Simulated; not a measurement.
**Squeezing and shearing random alloy of the diamond Ge-Sn line, x = 0.0312 (64 atoms)**

Aim: relax random alloy of the diamond Ge-Sn line, x = 0.0312 (64 atoms), then change its volume and shape to read moduli from the stress.

Main program and level: unnamed code; Kohn-Sham DFT, RPBE, PAW (set soft_2), plane waves.

### 1. The starting structure

The cell holds 64 atoms: 62 Ge and 2 Sn. Its edges and angles: a = 11.575 Å, b = 11.575 Å, c = 11.575 Å, α = 90.0°, β = 90.0°, γ = 90.0°. It derives from Ge (diamond Ge-Sn) and Sn, repeated 2×2×2. Diamond Ge-Sn: 64 atoms, 2 of 64 Ge sites given to Sn at random, cell and internal coordinates interpolated linearly between the end members (Vegard's rule); not relaxed, displaced by a Gaussian of 0.02 Å. Lattice constants are starting values near those of PBE.

What the set-up can't give: The Brillouin zone is sampled at Γ only.

### 2. Single point at the start

A single point comes first, to see the forces before anything moves.

input.yaml reads:

```yaml
crystal:
  lattice:
    - [11.57518, 0.0, 0.0]
    - [0.0, 11.57518, 0.0]
    - [0.0, 0.0, 11.57518]
  atoms:
    - { symbol: Ge, position: [0.00281, 0.99894, 0.99909] }
    - { symbol: Ge, position: [0.12315, 0.1265, 0.12102] }
    - { symbol: Ge, position: [0.00301, 0.24868, 0.25055] }
    - { symbol: Ge, position: [0.12457, 0.37753, 0.37144] }
    - { symbol: Ge, position: [0.24944, 0.99934, 0.25196] }
    - { symbol: Ge, position: [0.3731, 0.1247, 0.37348] }
    - { symbol: Ge, position: [0.25007, 0.25101, 0.9981] }
    - { symbol: Ge, position: [0.37698, 0.37656, 0.12587] }
    - { symbol: Ge, position: [0.00156, 0.99882, 0.49979] }
    - { symbol: Ge, position: [0.12338, 0.12454, 0.62592] }
    - { symbol: Ge, position: [0.9988, 0.24931, 0.74881] }
    - { symbol: Ge, position: [0.12354, 0.37384, 0.87498] }
    - { symbol: Ge, position: [0.24807, 0.00041, 0.75287] }
    - { symbol: Ge, position: [0.37628, 0.12467, 0.87347] }
    - { symbol: Ge, position: [0.24871, 0.25292, 0.50009] }
    - { symbol: Ge, position: [0.3739, 0.37533, 0.62863] }
    - { symbol: Ge, position: [0.00021, 0.50107, 0.00052] }
    - { symbol: Ge, position: [0.12439, 0.62303, 0.1244] }
    - { symbol: Sn, position: [0.99964, 0.75101, 0.25145] }
    - { symbol: Ge, position: [0.12661, 0.87549, 0.37653] }
    - { symbol: Ge, position: [0.2487, 0.50216, 0.25089] }
    - { symbol: Ge, position: [0.37448, 0.62584, 0.37487] }
    - { symbol: Ge, position: [0.25196, 0.75263, 0.00378] }
    - { symbol: Ge, position: [0.37259, 0.8725, 0.12413] }
    - { symbol: Ge, position: [0.00028, 0.50151, 0.50055] }
    - { symbol: Ge, position: [0.12151, 0.62447, 0.62643] }
    - { symbol: Ge, position: [0.0004, 0.75132, 0.74962] }
    - { symbol: Ge, position: [0.12465, 0.87532, 0.87571] }
    - { symbol: Ge, position: [0.25034, 0.50021, 0.74884] }
    - { symbol: Ge, position: [0.37565, 0.62521, 0.87695] }
    - { symbol: Ge, position: [0.25207, 0.75032, 0.49935] }
    - { symbol: Ge, position: [0.3739, 0.87573, 0.62513] }
    - { symbol: Ge, position: [0.49941, 8.0e-05, 0.99893] }
    - { symbol: Ge, position: [0.62621, 0.12423, 0.12712] }
    - { symbol: Ge, position: [0.5007, 0.25103, 0.24811] }
    - { symbol: Ge, position: [0.62529, 0.37628, 0.37335] }
    - { symbol: Ge, position: [0.74954, 6.0e-05, 0.24763] }
    - { symbol: Ge, position: [0.87554, 0.12646, 0.37351] }
    - { symbol: Ge, position: [0.75061, 0.24773, 0.99993] }
    - { symbol: Ge, position: [0.87221, 0.37694, 0.12571] }
    - { symbol: Ge, position: [0.49996, 0.99866, 0.5022] }
    - { symbol: Ge, position: [0.6284, 0.12179, 0.62714] }
    - { symbol: Ge, position: [0.50281, 0.25058, 0.74793] }
    - { symbol: Ge, position: [0.62649, 0.37469, 0.87396] }
    - { symbol: Ge, position: [0.74787, 0.00095, 0.75137] }
    - { symbol: Ge, position: [0.87392, 0.1259, 0.87302] }
    - { symbol: Ge, position: [0.75139, 0.25008, 0.49968] }
    - { symbol: Ge, position: [0.87482, 0.3765, 0.6263] }
    - { symbol: Ge, position: [0.50091, 0.50024, 0.00013] }
    - { symbol: Sn, position: [0.62607, 0.6254, 0.12618] }
    - { symbol: Ge, position: [0.49946, 0.74579, 0.25179] }
    - { symbol: Ge, position: [0.62878, 0.87576, 0.37483] }
    - { symbol: Ge, position: [0.74976, 0.49979, 0.25003] }
    - { symbol: Ge, position: [0.87306, 0.62411, 0.37328] }
    - { symbol: Ge, position: [0.75043, 0.74949, 0.00086] }
    - { symbol: Ge, position: [0.8747, 0.8767, 0.12537] }
    - { symbol: Ge, position: [0.50379, 0.49672, 0.49888] }
    - { symbol: Ge, position: [0.62656, 0.62937, 0.62457] }
    - { symbol: Ge, position: [0.50008, 0.74961, 0.7523] }
    - { symbol: Ge, position: [0.6245, 0.87618, 0.87445] }
    - { symbol: Ge, position: [0.7478, 0.50054, 0.75087] }
    - { symbol: Ge, position: [0.87723, 0.62481, 0.87393] }
    - { symbol: Ge, position: [0.75097, 0.75042, 0.50048] }
    - { symbol: Ge, position: [0.87487, 0.877, 0.62564] }
kpoints:
  mp_grid: { grid: [1, 1, 1] }
hamiltonian:
  xc: rpbe
scf:
  occupations: { method: fermi_dirac, width: 0.025 }
output:
  forces: true
```

Started as:

```sh
dft run input.yaml --threads 4 --pin off --max-ram 8192MiB --backend cpu --events-out ev --progress --plain --runs-dir out
```

Numbers of over 12 decimals in the logs are rounded to 6 here.

Output:

```text
[...]
Pseudopotentials: kind: paw
Pseudopotential: Ge, paw, valence charge 14, recommended cutoff 420 eV (normal), Ge.paw
Pseudopotential: Sn, paw, valence charge 14, recommended cutoff 420 eV (normal), Sn.paw
[...]
Crystal: 64 atoms, lattice volume = 1550.898 Å³
Basis set: ecut = 420 eV, 30551 PW (Γ), exchange–correlation on 160×160×160 points (8 copies of the dense FFT grid, shifted against one another)
Bands: 512, of which v1, the nominal top of the filled ones, is band 448 counted from 1 (447 counted from 0)
Symmetry: 1 space group operations
Space group: P1 (ITA 1), of the structure as read, at distance tolerance 1.2e-4 Å
k-points: 1
[...]
Initial density: superposition of atomic densities (neutral atoms: chi_scale 0, normalization atom), corrected by the library's trained network
Initial wavefunctions: pseudopotential atomic-orbital guess
[...]
SCF iter   1: F=—  HF=-278700.217250 eV  |F-HF|=—  |Δ(HF+E_count)|=         —  Δρ=2.18e-3  dr2=9.11e-2  ethr=1.77e-3  ⟨swp⟩=6.0  Hψ=1820  notcnv=0
preconditioner: auto → LDOS  [metal: Δε(μ)=0.023 eV  Ē_g=21.638 eV  σ=0.025 eV  W_gap=0.23  n_scr=436 (ndim 8)  ℏωp=28.2 eV  f_vac=0.092  D(μ)=77.68/eV (n_scr^D=738)  β→1.0]
[...]
SCF iter  12: F=—  HF=-278700.174560 eV  |F-HF|=—  |Δ(HF+E_count)|=   8.32e-9  Δρ=1.87e-6  dr2=2.81e-7  ethr=8.70e-11  ⟨swp⟩=2.0  Hψ=608  notcnv=0  defer=47
SCF iter  13: F=-278700.174560 eV  HF=-278700.174560 eV  |F-HF|=8.10e-8  |Δ(HF+E_count)|=   2.55e-8  Δρ=9.97e-7  dr2=9.57e-8  ethr=1.12e-11  ⟨swp⟩=1.0  Hψ=1575  notcnv=0
SCF 1 converged in 13 iterations: F = -278700.174560 eV  dr2 = 9.57e-8
[...]
SCF converged after 13 iterations
Free energy (F): -278700.174560 eV
Harris-Foulkes:  -278700.174560 eV  (|F-HF|=8.10e-8)
Internal energy: -278700.021236 eV  (E = F + TS)
E sigma→0 (E₀):  -278700.097898 eV
Entropy (-TS):   -0.153324 eV (-2.396 meV/atom)
Fermi energy:    8.027478 eV
--- Per-component energies (eV) ---
[...]
Σ components = -278700.174560   (vs F -278700.174560, Δ=0.00e0)
--- Forces (eV/Å), atoms counted from 1 ---
  atom   1  Ge    -0.43207924     0.11795535    -0.00954142
  atom   2  Ge     0.31295294    -0.07920790     0.27730114
  atom   3  Ge    -0.28264249     0.17431441    -0.23684693
  atom   4  Ge    -0.05424710    -0.04333733     0.36471206
[...]
atom  64  Ge    -0.09070932    -0.01508012    -0.08066199
  max |Σ_I F_I| component: 3.91e-6 eV/Å
```

It took 28 s on 4 threads of Arm Neoverse V2, shared host; peak memory 2.3 GiB; 1.7 min of CPU time.

The column dr2 measures how far the density is from self-consistency, as an energy; F and HF (Harris–Foulkes) agree once it is small.

The r.m.s. force at the start is 0.36 eV/Å.

### 3. Cell and atoms relaxed

Cell and atoms are freed together, to release stress as well as forces.

input.yaml reads:

```yaml
crystal:
  lattice:
    - [11.57518, 0.0, 0.0]
    - [0.0, 11.57518, 0.0]
    - [0.0, 0.0, 11.57518]
  atoms:
    [... the 64 atom lines of step 2 ...]
kpoints:
  mp_grid: { grid: [1, 1, 1] }
hamiltonian:
  xc: rpbe
scf:
  occupations: { method: fermi_dirac, width: 0.025 }
output:
  forces: true
relax:
  f_tol: 0.05
  max_steps: 150
  cell: {}
```

Output:

```text
[...]
Crystal: 64 atoms, lattice volume = 1550.898 Å³
Basis set: ecut = 420 eV, 30551 PW (Γ), exchange–correlation on 160×160×160 points (8 copies of the dense FFT grid, shifted against one another)
Bands: 538, of which v1, the nominal top of the filled ones, is band 448 counted from 1 (447 counted from 0)
Symmetry: 1 space group operations
[...]
k-points: 1
[...]
SCF iter   1: F=—  HF=-278700.216704 eV  |F-HF|=—  |Δ(HF+E_count)|=         —  Δρ=2.18e-3  dr2=9.11e-2  ethr=1.77e-3  ⟨swp⟩=6.0  Hψ=1928  notcnv=0
[...]
SCF iter  13: F=-278700.174560 eV  HF=-278700.174560 eV  |F-HF|=8.15e-8  |Δ(HF+E_count)|=   2.47e-8  Δρ=9.91e-7  dr2=9.63e-8  ethr=1.12e-11  ⟨swp⟩=4.0  Hψ=1528  notcnv=0
SCF 1 converged in 13 iterations: F = -278700.174560 eV  dr2 = 9.63e-8
[...]
relax step   1: F+E_penalty+E_count = -278700.17455954 eV  Δ(F+E_penalty+E_count) = +0.000e0 eV  max|allowed force component| = 1.317e0 eV/Å  Δτ_max = 0.0000 Å  P = +3.806 GPa  Ω = 1550.898 Å³  (13 SCF iters, dr2 threshold 1.00e-7 eV, accepted)
[... from here on, the SCF cycles and remarks between the steps are left out ...]
relax step   2: F+E_penalty+E_count = -278702.41099341 eV  Δ(F+E_penalty+E_count) = -2.236e0 eV  max|allowed force component| = 2.791e-1 eV/Å  Δτ_max = 0.1917 Å  P = +0.282 GPa  Ω = 1647.955 Å³  energy of the carried Pulay correction = -1.322e-2 eV  (9 SCF iters, dr2 threshold 6.40e-6 eV, accepted)
relax step   3: F+E_penalty+E_count = -278701.42925630 eV  Δ(F+E_penalty+E_count) = +9.817e-1 eV  max|allowed force component| = 5.618e-1 eV/Å  Δτ_max = 0.1159 Å  P = -0.553 GPa  Ω = 1654.228 Å³  energy of the carried Pulay correction = -1.405e-2 eV  (8 SCF iters, dr2 threshold 4.87e-6 eV, rejected (line search))
relax step   4: F+E_penalty+E_count = -278702.60637777 eV  Δ(F+E_penalty+E_count) = -1.954e-1 eV  max|allowed force component| = 1.118e-1 eV/Å  Δτ_max = 0.0506 Å  P = -0.068 GPa  Ω = 1653.326 Å³  energy of the carried Pulay correction = -1.393e-2 eV  (10 SCF iters, accepted)
relax step   5: F+E_penalty+E_count = -278702.57324102 eV  Δ(F+E_penalty+E_count) = +3.314e-2 eV  max|allowed force component| = 1.578e-1 eV/Å  Δτ_max = 0.0266 Å  P = -0.061 GPa  Ω = 1648.557 Å³  energy of the carried Pulay correction = -1.330e-2 eV  (7 SCF iters, dr2 threshold 7.81e-7 eV, rejected (line search))
relax step   6: F+E_penalty+E_count = -278702.63079840 eV  Δ(F+E_penalty+E_count) = -2.442e-2 eV  max|allowed force component| = 1.905e-2 eV/Å  Δτ_max = 0.0146 Å  P = -0.036 GPa  Ω = 1650.024 Å³  energy of the carried Pulay correction = -1.350e-2 eV  (9 SCF iters, accepted)
relax step   7: F+E_penalty+E_count = -278702.63225289 eV  Δ(F+E_penalty+E_count) = -1.454e-3 eV  max|allowed force component| = 7.891e-3 eV/Å  Δτ_max = 0.0032 Å  P = -0.004 GPa  Ω = 1648.414 Å³  energy of the carried Pulay correction = -1.328e-2 eV  (7 SCF iters, dr2 threshold 1.63e-8 eV, accepted)
relax step   8: F+E_penalty+E_count = -278702.64749602 eV  Δ(F+E_penalty+E_count) = -1.524e-2 eV  max|allowed force component| = 7.737e-3 eV/Å  Δτ_max = 0.0000 Å  P = +0.008 GPa  Ω = 1648.414 Å³  stress off target by 1.58e-2 GPa  SCF on the basis re-selected at this cell (its energy is not comparable with the rows above)  (10 SCF iters)
basis re-selected at this cell: Δ(F+E_penalty+E_count) = -1.524e-2 eV, ΔP = +0.012 GPa vs the last step (what re-selecting the basis moved, of the pressure what is left beyond the Pulay correction that the steps carried, after the strain that the cell walked since its last selection, [...]
SCF converged after 10 iterations
Free energy (F): -278702.647496 eV
[...]
Internal energy: -278702.623759 eV  (E = F + TS)
E sigma→0 (E₀):  -278702.635627 eV
Entropy (-TS):   -0.023737 eV (-0.371 meV/atom)
Fermi energy:    7.107923 eV
[...]
--- Forces (eV/Å), atoms counted from 1 ---
  atom   1  Ge    -0.00388583    -0.00261277     0.00055622
  atom   2  Ge     0.00392832     0.00204874     0.00002098
  atom   3  Ge    -0.00537001    -0.00175549     0.00041268
  atom   4  Ge     0.00473939     0.00174143    -0.00104127
  atom   5  Ge    -0.00362395    -0.00246629     0.00016195
  atom   6  Ge     0.00426177     0.00240442    -0.00112808
  atom   7  Ge    -0.00580381    -0.00202248     0.00026434
  atom   8  Ge     0.00607935     0.00147603     0.00052235
  atom   9  Ge    -0.00485780    -0.00174183     0.00085591
  atom  10  Ge     0.00661598     0.00228186     0.00085024
  atom  11  Ge    -0.00494006    -0.00305594     0.00043111
  atom  12  Ge     0.00615103     0.00234847    -0.00004320
  atom  13  Ge    -0.00496026    -0.00294551     0.00058365
  atom  14  Ge     0.00504862     0.00189996    -0.00003832
[...]
atom  63  Ge    -0.00606060    -0.00227878     0.00116112
  atom  64  Ge     0.00566372     0.00139762    -0.00243484
  max |Σ_I F_I| component: 4.34e-7 eV/Å
--- Stress (GPa, compression-positive) ---
        0.012615      -0.003564      -0.003271
       -0.003564      -0.000351      -0.002529
       -0.003271      -0.002529       0.012238
  P = ⅓ Tr σ = 0.0082 GPa (0.082 kbar)
--- Relaxed structure (7 steps of the walk, 5 accepted, 1 SCFs on fresh bases) ---
  F+E_penalty+E_count = -278702.64749602 eV   max|allowed force component| = 7.737e-3 eV/Å   (the final SCF, on the basis selected at the relaxed cell)
  cell:  # Å, volume = 1648.4140 Å³
    - [11.757662, 0.056714, -0.133390]
    - [0.056714, 11.809513, 0.165450]
    - [-0.133390, 0.165450, 11.875835]
  atoms:
    - { symbol: Ge, position: [0.00309322, 1.001270, 0.998177] }
    - { symbol: Ge, position: [0.122829, 0.127119, 0.124800] }
    - { symbol: Ge, position: [0.00331992, 0.247620, 0.250801] }
    - { symbol: Ge, position: [0.123086, 0.376762, 0.374313] }
[...]
- { symbol: Ge, position: [0.873317, 0.876778, 0.624740] }
```

It took 3.2 min on 4 threads; peak memory 2.5 GiB; 12 min of CPU time.

The relaxation converged after 7 steps, with a largest force component of 0.0077 eV/Å.

### 4. Single point at the relaxed geometry

One more single point at the end of the walk gives the fuller output and checks the residual forces.

input.yaml reads:

```yaml
crystal:
  lattice:
    - [11.75766, 0.05671, -0.13339]
    - [0.05671, 11.80951, 0.16545]
    - [-0.13339, 0.16545, 11.87584]
  atoms:
    - { symbol: Ge, position: [0.00309, 0.00127, 0.99818] }
    - { symbol: Ge, position: [0.12283, 0.12712, 0.1248] }
    - { symbol: Ge, position: [0.00332, 0.24762, 0.2508] }
    - { symbol: Ge, position: [0.12309, 0.37676, 0.37431] }
    - { symbol: Ge, position: [0.25286, 0.00126, 0.25047] }
    - { symbol: Ge, position: [0.37369, 0.12781, 0.37513] }
    [... 52 atom lines left out ...]
    - { symbol: Ge, position: [0.50229, 0.74838, 0.75033] }
    - { symbol: Ge, position: [0.62184, 0.87906, 0.87194] }
    - { symbol: Ge, position: [0.75194, 0.49874, 0.75044] }
    - { symbol: Ge, position: [0.87554, 0.62708, 0.87236] }
    - { symbol: Ge, position: [0.74979, 0.74841, 0.50279] }
    - { symbol: Ge, position: [0.87332, 0.87678, 0.62474] }
kpoints:
  mp_grid: { grid: [1, 1, 1] }
hamiltonian:
  xc: rpbe
scf:
  occupations: { method: fermi_dirac, width: 0.025 }
output:
  forces: true
  stress: true
  populations: intrinsic
  dos:
    method: { smearing: { sigma: 0.08 } }
    de: 0.1
    projected: { site_lists: { Ge: [Ge], Sn: [Sn] } }
  eigenvalues: true
  write_density: true
  write_potential: true
  volumetric_format: npy
  elf: true
```

Output:

```text
[...]
Crystal: 64 atoms, lattice volume = 1648.414 Å³
Basis set: ecut = 420 eV, 32247 PW (Γ), exchange–correlation on 160×160×160 points (8 copies of the dense FFT grid, shifted against one another)
Bands: 538, of which v1, the nominal top of the filled ones, is band 448 counted from 1 (447 counted from 0)
Symmetry: 1 space group operations
[...]
k-points: 1
[...]
SCF iter   1: F=—  HF=-278702.705535 eV  |F-HF|=—  |Δ(HF+E_count)|=         —  Δρ=2.39e-3  dr2=1.33e-1  ethr=1.77e-3  ⟨swp⟩=6.0  Hψ=1932  notcnv=0
[...]
SCF iter   8: F=-278702.647493 eV  HF=-278702.647493 eV  |F-HF|=1.45e-7  |Δ(HF+E_count)|=   1.04e-6  Δρ=1.85e-6  dr2=7.95e-8  ethr=1.12e-11  ⟨swp⟩=11.0  Hψ=4092  notcnv=0
SCF 1 converged in 8 iterations: F = -278702.647493 eV  dr2 = 7.95e-8
[...]
SCF converged after 8 iterations
Free energy (F): -278702.647493 eV
[...]
Internal energy: -278702.623756 eV  (E = F + TS)
E sigma→0 (E₀):  -278702.635624 eV
Entropy (-TS):   -0.023738 eV (-0.371 meV/atom)
Fermi energy:    7.107874 eV
[...]
--- Forces (eV/Å), atoms counted from 1 ---
  atom   1  Ge    -0.00394046    -0.00234437     0.00018465
  atom   2  Ge     0.00371923     0.00214094    -0.00014257
  atom   3  Ge    -0.00536105    -0.00183216     0.00050235
  atom   4  Ge     0.00430926     0.00228266    -0.00086047
  atom   5  Ge    -0.00345478    -0.00308154     0.00039925
  atom   6  Ge     0.00410613     0.00269986    -0.00083288
  atom   7  Ge    -0.00565961    -0.00244766     0.00015490
  atom   8  Ge     0.00621407     0.00193202     0.00059597
  atom   9  Ge    -0.00457011    -0.00130352     0.00089490
  atom  10  Ge     0.00688679     0.00213254     0.00031777
  atom  11  Ge    -0.00538566    -0.00275144     0.00039025
  atom  12  Ge     0.00642042     0.00259526     0.00003820
  atom  13  Ge    -0.00442961    -0.00292364     0.00002720
  atom  14  Ge     0.00499284     0.00174109     0.00021334
[...]
atom  63  Ge    -0.00633654    -0.00224784     0.00152689
  atom  64  Ge     0.00539412     0.00099533    -0.00221024
  max |Σ_I F_I| component: 1.18e-6 eV/Å
--- Stress (GPa, compression-positive) ---
        0.012652      -0.003406      -0.003286
       -0.003406      -0.000170      -0.002303
       -0.003286      -0.002303       0.012324
  P = ⅓ Tr σ = 0.0083 GPa (0.083 kbar)
--- Band table (eV) ---
[...]
--- intrinsic populations: 64 sites ---
  site symbol       q [e]
     0     Ge     13.9949
     1     Ge     14.0001
     2     Ge     13.9975
[...]
63     Ge     14.0038
  spilling = 0.000000 (of n_electrons = 896.000000)
```

Wall time 33 s (4 threads); peak memory 2.5 GiB; 2.1 min of CPU time.

Read from the output:

* free energy: -278702.6475 eV
* free energy per atom: -4354.7289 eV/atom
* SCF cycles: 8
* pressure: 0.008269 GPa
* r.m.s. force component: 0.00338 eV/Å
* longest force: 0.00868 eV/Å
* Fermi energy: 7.108 eV
* levels partly filled by over 2 per cent: 2

(Part 1 of 3 ends here.)

[Logs are printed without paths, hosts, clocks, repeated set-up lines and the standing remarks that a program may print on its own settings, such as how far it seeks lower states.]

[Hosts, paths, dates, database ids (printed as entryN), source tags and the programs' standing remarks are cut or masked in the printed files.]
